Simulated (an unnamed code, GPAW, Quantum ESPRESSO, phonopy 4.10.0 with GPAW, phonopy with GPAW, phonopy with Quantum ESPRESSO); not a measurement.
# Na3Ti (Pm-3m): zone-centre modes from displaced atoms, part 2 of 2

Wanted: relaxed cell and Γ modes of Na3Ti (Pm-3m), from more than one program.

Quantum ESPRESSO 7.5; DFT LDA, scalar-relativistic, plane waves, JTH PAW pseudopotentials (first level; the others are named where they enter).

So far. Step 5 (Force constants by phonopy, Quantum ESPRESSO LDA (own …): The lowest optical mode at Γ lies at 126 cm⁻¹. Step 6 (Forces on displaced atoms, GPAW LDA): The largest force components lie between 0.039 and 0.071 eV/Å.

The structure was built from a prototype and need not be the compound's stable phase.

### Step 7. From forces to phonons, GPAW LDA

Level of this step: DFT LDA, scalar-relativistic, plane waves, GPAW PAW setups (phonopy 4.10.0 with GPAW).

phonons.py reads:

```python
import numpy as np
import phonopy

ph = phonopy.load('phonopy_disp.yaml', produce_fc=False, is_nac=False)
f = np.load('forces.npy')
ph.forces = f - f.mean(axis=1, keepdims=True)
ph.produce_force_constants()
ph.symmetrize_force_constants()
ph.run_qpoints([[0, 0, 0]])
print('THz', np.round(ph.qpoints.frequencies[0], 3))
ph.set_irreps([0, 0, 0], degeneracy_tolerance=0.05)
ph.show_irreps()
```

Run with:

```sh
$ python phonons.py
```

Output:

```text
THz [0.    0.    0.    3.772 3.772 3.772 4.335 4.335 4.335 5.865 5.865 5.865]

-------------------------------
  Irreducible representations
-------------------------------
q-point: [0. 0. 0.]
Point group: m-3m
Point group at q-point: m-3m

Original rotation matrices:

     1         2         3         4         5         6
 --------  --------  --------  --------  --------  --------
  1  0  0  -1  0  0   0 -1  0   0  1  0  -1  0  0   1  0  0
  0  1  0   0 -1  0   1  0  0  -1  0  0   0 -1  0   0  1  0
  0  0  1   0  0 -1   0  0  1   0  0 -1   0  0  1   0  0 -1

     7         8         9        10        11        12
 --------  --------  --------  --------  --------  --------
  0  1  0   0 -1  0   1  0  0  -1  0  0   0 -1  0   0  1  0
 -1  0  0   1  0  0   0 -1  0   0  1  0  -1  0  0   1  0  0
  0  0  1   0  0 -1   0  0 -1   0  0  1   0  0 -1   0  0  1

    13        14        15        16        17        18
 --------  --------  --------  --------  --------  --------
 -1  0  0   1  0  0   0  1  0   0 -1  0   0  0  1   0  0 -1
  0  1  0   0 -1  0   1  0  0  -1  0  0   1  0  0  -1  0  0
  0  0 -1   0  0  1   0  0 -1   0  0  1   0  1  0   0 -1  0

    19        20        21        22        23        24
 --------  --------  --------  --------  --------  --------
  0  0  1   0  0 -1   0  0  1   0  0 -1   0  0  1   0  0 -1
  0 -1  0   0  1  0  -1  0  0   1  0  0   0  1  0   0 -1  0
  1  0  0  -1  0  0   0 -1  0   0  1  0  -1  0  0   1  0  0

    25        26        27        28        29        30
 --------  --------  --------  --------  --------  --------
  0  0 -1   0  0  1   0  0 -1   0  0  1   0  0 -1   0  0  1
  1  0  0  -1  0  0   0 -1  0   0  1  0  -1  0  0   1  0  0
  0 -1  0   0  1  0  -1  0  0   1  0  0   0  1  0   0 -1  0

    31        32        33        34        35        36
 --------  --------  --------  --------  --------  --------
  0  0 -1   0  0  1   0  1  0   0 -1  0   1  0  0  -1  0  0
[...]
37        38        39        40        41        42
 --------  --------  --------  --------  --------  --------
[...]
43        44        45        46        47        48
 --------  --------  --------  --------  --------  --------
[...]
Transformation matrix:

 1.000  0.000  0.000
 0.000  1.000  0.000
 0.000  0.000  1.000

Rotation matrices after transformation matrix:

     E         i        C4        S4       C4^2       sgh
 --------  --------  --------  --------  --------  --------
[...]
C4        S4       C4^2       sgh       C2        sgd
 --------  --------  --------  --------  --------  --------
[...]
C4^2       sgh       C2        sgd       C3        S6
 --------  --------  --------  --------  --------  --------
[...]
C2        sgd       C3        S6        C4        S4
 --------  --------  --------  --------  --------  --------
[...]
C3        S6        C2        sgd       C3        S6
 --------  --------  --------  --------  --------  --------
[...]
C4        S4        C3        S6        C4        S4
 --------  --------  --------  --------  --------  --------
[...]
0  1  0   0 -1  0   0  0  1   0  0 -1   0  0  1   0  0 -1
  1  0  0  -1  0  0   1  0  0  -1  0  0   0 -1  0   0  1  0

    C3        S6        C2        sgd       C3        S6
 --------  --------  --------  --------  --------  --------
  0 -1  0   0  1  0  -1  0  0   1  0  0   0 -1  0   0  1  0
  0  0  1   0  0 -1   0  0  1   0  0 -1   0  0 -1   0  0  1
 -1  0  0   1  0  0   0  1  0   0 -1  0   1  0  0  -1  0  0

    C2        sgd       C3        S6        C4        S4
 --------  --------  --------  --------  --------  --------
 -1  0  0   1  0  0   0  1  0   0 -1  0   1  0  0  -1  0  0
  0  0 -1   0  0  1   0  0 -1   0  0  1   0  0 -1   0  0  1
  0 -1  0   0  1  0  -1  0  0   1  0  0   0  1  0   0 -1  0

Character table:

  1 (  -0.000): T1u
    ( 3,   0.0) ( 3, 180.0) ( 1,   0.0) ( 1, 180.0) ( 1, 180.0) ( 1,   0.0)
    ( 1,   0.0) ( 1, 180.0) ( 1, 180.0) ( 1,   0.0) ( 1, 180.0) ( 1,   0.0)
    ( 1, 180.0) ( 1,   0.0) ( 1, 180.0) ( 1,   0.0) ( 0,   0.0) ( 0,   0.0)
    ( 1, 180.0) ( 1,   0.0) ( 0,   0.0) ( 0,   0.0) ( 1,   0.0) ( 1, 180.0)
    ( 0,   0.0) ( 0,   0.0) ( 1, 180.0) ( 1,   0.0) ( 0,   0.0) ( 0,   0.0)
    ( 1,   0.0) ( 1, 180.0) ( 0,   0.0) ( 0,   0.0) ( 1,   0.0) ( 1, 180.0)
    ( 0,   0.0) ( 0,   0.0) ( 1, 180.0) ( 1,   0.0) ( 0,   0.0) ( 0,   0.0)
    ( 1, 180.0) ( 1,   0.0) ( 0,   0.0) ( 0,   0.0) ( 1,   0.0) ( 1, 180.0)

  4 (   3.772): T1u
    ( 3,   0.0) ( 3, 180.0) ( 1,   0.0) ( 1, 180.0) ( 1, 180.0) ( 1,   0.0)
    ( 1,   0.0) ( 1, 180.0) ( 1, 180.0) ( 1,   0.0) ( 1, 180.0) ( 1,   0.0)
    ( 1, 180.0) ( 1,   0.0) ( 1, 180.0) ( 1,   0.0) ( 0,   0.0) ( 0,   0.0)
    ( 1, 180.0) ( 1,   0.0) ( 0,   0.0) ( 0,   0.0) ( 1,   0.0) ( 1, 180.0)
    ( 0,   0.0) ( 0,   0.0) ( 1, 180.0) ( 1,   0.0) ( 0,   0.0) ( 0,   0.0)
    ( 1,   0.0) ( 1, 180.0) ( 0,   0.0) ( 0,   0.0) ( 1,   0.0) ( 1, 180.0)
    ( 0,   0.0) ( 0,   0.0) ( 1, 180.0) ( 1,   0.0) ( 0,   0.0) ( 0,   0.0)
    ( 1, 180.0) ( 1,   0.0) ( 0,   0.0) ( 0,   0.0) ( 1,   0.0) ( 1, 180.0)

  7 (   4.335): T2u
[...]
10 (   5.865): T1u
    ( 3,   0.0) ( 3, 180.0) ( 1,   0.0) ( 1, 180.0) ( 1, 180.0) ( 1,   0.0)
    ( 1,   0.0) ( 1, 180.0) ( 1, 180.0) ( 1,   0.0) ( 1, 180.0) ( 1,   0.0)
    ( 1, 180.0) ( 1,   0.0) ( 1, 180.0) ( 1,   0.0) ( 0,   0.0) ( 0,   0.0)
    ( 1, 180.0) ( 1,   0.0) ( 0,   0.0) ( 0,   0.0) ( 1,   0.0) ( 1, 180.0)
    ( 0,   0.0) ( 0,   0.0) ( 1, 180.0) ( 1,   0.0) ( 0,   0.0) ( 0,   0.0)
    ( 1,   0.0) ( 1, 180.0) ( 0,   0.0) ( 0,   0.0) ( 1,   0.0) ( 1, 180.0)
    ( 0,   0.0) ( 0,   0.0) ( 1, 180.0) ( 1,   0.0) ( 0,   0.0) ( 0,   0.0)
    ( 1, 180.0) ( 1,   0.0) ( 0,   0.0) ( 0,   0.0) ( 1,   0.0) ( 1, 180.0)
```

Numbers from this step:

| Quantity | Value |
| --- | --- |
| highest optical zone-centre mode (no LO-TO term) | 195.6 cm⁻¹ |
| lowest optical zone-centre mode | 125.8 cm⁻¹ |

No LO-TO term; unit eigenvectors of the mass-weighted matrix. Modes at Γ, with each element's share of the kinetic energy:

| mode | frequency (cm⁻¹) | symmetry | Ti % | Na % |
| --- | --- | --- | --- | --- |
| 1 | 0.0 | T1u | 41 | 59 |
| 2 | 0.0 | T1u | 41 | 59 |
| 3 | 0.0 | T1u | 41 | 59 |
| 4 | 125.8 | T1u | 41 | 59 |
| 5 | 125.8 | T1u | 41 | 59 |
| 6 | 125.8 | T1u | 41 | 59 |
| 7 | 144.6 | T2u | 0 | 100 |
| 8 | 144.6 | T2u | 0 | 100 |
| 9 | 144.6 | T2u | 0 | 100 |
| 10 | 195.6 | T1u | 18 | 82 |
| 11 | 195.6 | T1u | 18 | 82 |
| 12 | 195.6 | T1u | 18 | 82 |

The highest optical mode goes from 195.9 cm⁻¹ in the first level to 195.6 cm⁻¹ in the same cell.

### Step 8. Side by side: Quantum ESPRESSO LDA JTH PAW 50 (own cell) and GPAW LDA 650

Modes are matched by rank at each shared wavevector, so modes of unlike symmetry can be paired where their order differs.

Numbers from this step:

* root-mean-square difference: 0.29 cm⁻¹
* largest difference: 0.4 cm⁻¹

Mode numbers are those of the first run; the acoustic modes at Γ are left out. Frequencies side by side, by row:

| q (reciprocal lattice) | mode | Quantum ESPRESSO LDA JTH PAW 50 (own cell) (cm⁻¹) | GPAW LDA 650 (cm⁻¹) |
| --- | --- | --- | --- |
| 0 0 0 | 4 | 125.6 | 125.8 |
| 0 0 0 | 5 | 125.6 | 125.8 |
| 0 0 0 | 6 | 125.6 | 125.8 |
| 0 0 0 | 7 | 145 | 144.6 |
| 0 0 0 | 8 | 145 | 144.6 |
| 0 0 0 | 9 | 145 | 144.6 |
| 0 0 0 | 10 | 195.9 | 195.6 |
| 0 0 0 | 11 | 195.9 | 195.6 |
| 0 0 0 | 12 | 195.9 | 195.6 |

The largest difference on the solved modes is 0.40 cm⁻¹, 0.20 % of the first level's highest frequency.

### Step 9. Displaced cells, GPAW LDA dzp

Atomic orbitals (dzp) on a grid make a smaller and less complete basis than plane waves.

This step: DFT LDA, scalar-relativistic, numerical atomic orbitals (dzp), GPAW PAW setups (GPAW 26.7.0).

forces.py reads:

```python
import os
import numpy as np
from ase.io import read, write
from gpaw import GPAW, FermiDirac
from glob import glob
from ase.parallel import parprint, world

def calculator(label):
    return GPAW(mode='lcao', basis='dzp', h=0.14, xc='LDA', kpts={'size': (10, 10, 10), 'gamma': True},
                occupations=FermiDirac(0.1), convergence={'density': 1e-7}, maxiter=200, txt=label + '.txt')

forces = []
for name in sorted(glob('POSCAR-*')):
    atoms = read(name, format='vasp')
    atoms.calc = calculator(name.replace('POSCAR', 'disp'))
    forces.append(atoms.get_forces())
    parprint(name, 'energy', round(atoms.get_potential_energy(), 6), 'eV  largest force', round(float(abs(forces[-1]).max()), 5), 'eV/A', flush=True)
if world.rank == 0:
    np.save('forces.npy', np.array(forces))
```

POSCAR reads:

```
Ti Na
 1.0000000000000000
     4.6922572999999996    0.0000000000000000    0.0000000000000000
     0.0000000000000000    4.6922572999999996    0.0000000000000000
     0.0000000000000000    0.0000000000000000    4.6922572999999996
 Ti  Na 
   1   3
Direct
  0.0000000000000000  0.0000000000000000  0.0000000000000000
  0.0000000000000000  0.5000000000000000  0.5000000000000000
  0.5000000000000000  0.0000000000000000  0.5000000000000000
  0.5000000000000000  0.5000000000000000  0.0000000000000000
```

displace.py reads:

```python
import phonopy
from phonopy.interface.calculator import read_crystal_structure, write_supercells_with_displacements

cell, info = read_crystal_structure('POSCAR', interface_mode='vasp')
ph = phonopy.Phonopy(cell, supercell_matrix=[1, 1, 1], primitive_matrix='P')
ph.generate_displacements(distance=0.03)
write_supercells_with_displacements('vasp', ph.supercell, ph.supercells_with_displacements)
ph.save('phonopy_disp.yaml')
print(len(ph.supercells_with_displacements), 'displaced supercells of', len(ph.supercell), 'atoms')
```

Run with:

```sh
$ python displace.py
$ mpirun -n 4 gpaw python forces.py
```

Output:

```text

```

The run was cut off at its time limit.

The time allotted to this level ran out, so this level gives no phonons.

### Step 10. All levels side by side

Results are set side by side.

Optical modes at the zone centre, no LO-TO term. Levels:

| level | volume (Å³/atom) | highest (cm⁻¹) | median (cm⁻¹) | lowest optical (cm⁻¹) | imaginary modes |
| --- | --- | --- | --- | --- | --- |
| Quantum ESPRESSO LDA JTH PAW 50 (own cell) | 25.83 | 195.9 | 145 | 125.6 | 0 |
| GPAW LDA 650 | 25.83 | 195.6 | 144.6 | 125.8 | 0 |

The highest mode spans 195.6 to 195.9 cm⁻¹ over the rows.

### Step 11. Outcome

```
space group after relaxation                                                : Pm-3m
highest and lowest optical mode, Quantum ESPRESSO LDA JTH PAW 50 (own cell) : 196 and 126 cm⁻¹
highest and lowest optical mode, GPAW LDA 650                               : 196 and 126 cm⁻¹
highest optical zone-centre mode (no LO-TO term) (first level)              : 195.9 cm⁻¹
```

In words: With Quantum ESPRESSO LDA the optical modes of Na3Ti at the zone centre run from 126 to 196 cm⁻¹, so it is stable at Γ. In the first level's cell, GPAW LDA 650 misses Quantum ESPRESSO LDA JTH PAW 50 by 0.15 % of its highest frequency (root mean square). The levels ran on unlike k meshes (10×10×10 and 8×8×8), which enters the differences in a metal. Where modes are paired by rank, a crossing of modes can hide larger changes than these shares show. No phonons were obtained from GPAW LDA dzp. No row of the table has an imaginary mode at the zone centre; other wavevectors were not solved. These are harmonic frequencies at zero temperature: anharmonic shifts and linewidths and thermal expansion are left out. In a metal the frequencies hang on the k mesh and the smearing, most of all near Kohn anomalies. The runs are without spin polarisation, although the cell has an odd electron count or an open d or f shell, so a magnetic state was not tested. The unnamed code's run uses PAW files made for PBE under another functional. The structure is a hypothetical one, built on a prototype. The electrons are smeared by 0.1 eV in the forces, which acts like an electron temperature; in a metal or semimetal, modes can move by several per cent with it and with the k mesh.

[Host names and launcher messages were left out of these logs when they were recorded.]

[Logs are printed without paths, hosts, clocks, repeated set-up lines and the standing remarks that a program may print on its own settings, such as how far it seeks lower states.]

[Hosts, paths, dates, database ids (printed as entryN), source tags and the programs' standing remarks are cut or masked in the printed files.]
